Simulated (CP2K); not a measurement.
Two runs for the N K edge of oxamide. Run A: CP2K XAS_TDP, all-electron GAPW, PBEh(45%), aug-cc-pVDZ, TDA, no relativity. Run B differs in one setting.

First lines with a strength over 0.0015. A:

```csv
atom,energy (eV),states,"strength, one atom"
"N1 (bonded to C and 2 H), 2 alike",396.95,1,0.0184
,398.88,1,0.0085
,399.86,1,0.0233
,400.65,1,0.0015
,401.24,1,0.0084
```

B:

```csv
atom,energy (eV),states,"strength, one atom"
"N1 (bonded to C and 2 H), 2 alike",397.06,1,0.0183
,399.77,1,0.0171
,400.58,1,0.0368
,401.91,1,0.0040
,403.21,1,0.0041
```

**Question.** Which was it: the basis, GW2X switched on, scalar relativity switched on, the functional?

The basis (basis from aug-cc-pVDZ to 6-31G*; the lines alone don't name the new value). A basis moves diffuse and continuum lines far more than the leading valence line. Against PBEh(45%) in aug-cc-pVDZ, the leading line moves by +0.11 eV, to 397.06 eV. The next line of N1 over the strength cut lies 2.71 eV higher, against 1.93.

What the underlying runs cost (CP2K, PBEh(45%), all-electron, C2H4N2O2, 10 atoms), all on 2 threads of Arm Neoverse V2, shared host:

| run | basis | wall time |
| --- | --- | --- |
| core-level spectrum | aug-cc-pVDZ | 64 s |
| core-level spectrum (altered settings) | 6-31G* | 38 s |

[Banner, clock and machine lines of the logs are left out without a mark of their own.]

[Logs are printed without paths, hosts, clocks, repeated set-up lines and the standing remarks that a program may print on its own settings, such as how far it seeks lower states.]

[Hosts, paths, dates, database ids (printed as entryN), source tags and the programs' standing remarks are cut or masked in the printed files.]
